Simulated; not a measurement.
# Calculated records

**MoSi2N4 bilayer (AA') in a perpendicular field**

The cell holds 14 atoms: 8 N, 4 Si and 2 Mo. Cell: a = 2.866 Å, b = 2.866 Å, c = 34.832 Å, α = 90.0°, β = 90.0°, γ = 120.0°. Regions: layer 1: MoSi2N4, 7 atoms (4 N, 2 Si and 1 Mo); layer 2: MoSi2N4, 7 atoms (4 N, 2 Si and 1 Mo). Vacuum lies along c.

```yaml
method: plane-wave DFT, LDA, built-in PAW (set soft_1); PAW set soft_1 (and 1 further level or step)
program: unnamed code
settings_of_one_run: cutoff 420 eV, 18×18×1 k-mesh, Fermi-Dirac occupations, smearing width 0.02585 eV, 2 layers, stack MoSi2N4 bilayer (AA'), PAW set soft 1
cost: 9 runs, 13 min in all on 4 threads of Arm Neoverse N1, shared host (the runs of this entry)
notes: The program’s warnings: xc potential rough in thin density. Semilocal functionals give gaps that are too small, and excitons are not included. Spin-orbit coupling is left out, which matters for the bands of elements this heavy. The outer anions sit over the metal atoms, one of several polytypes of such layers and not the lowest for every compound.
gap_without_field: 1.97 eV
ionisation_energy_upper_face: 5.66 eV
electron_affinity_upper_face: 3.69 eV
equivalent_conductor_thickness_atoms_held: 15.6 Å
```

The induced dipole equals that of a perfect conductor 15.57 Å thick, while the outer atoms lie 16.83 Å apart; an out-of-plane ε follows only once a thickness t is chosen, by 1 − 1/ε = 15.57 Å / t. The gap goes from 1.97 eV to 1.39 eV at 0.3 V/Å.

[Logs are printed without paths, hosts, clocks, repeated set-up lines and the standing remarks that a program may print on its own settings, such as how far it seeks lower states.]

[Hosts, paths, dates, database ids (printed as entryN), source tags and the programs' standing remarks are cut or masked in the printed files.]

[Maps of the electrostatic potential energy from the program leave out the sawtooth potential of an applied field or a dipole correction, so their vacuum need not be flat; planar profiles and work functions include it.]
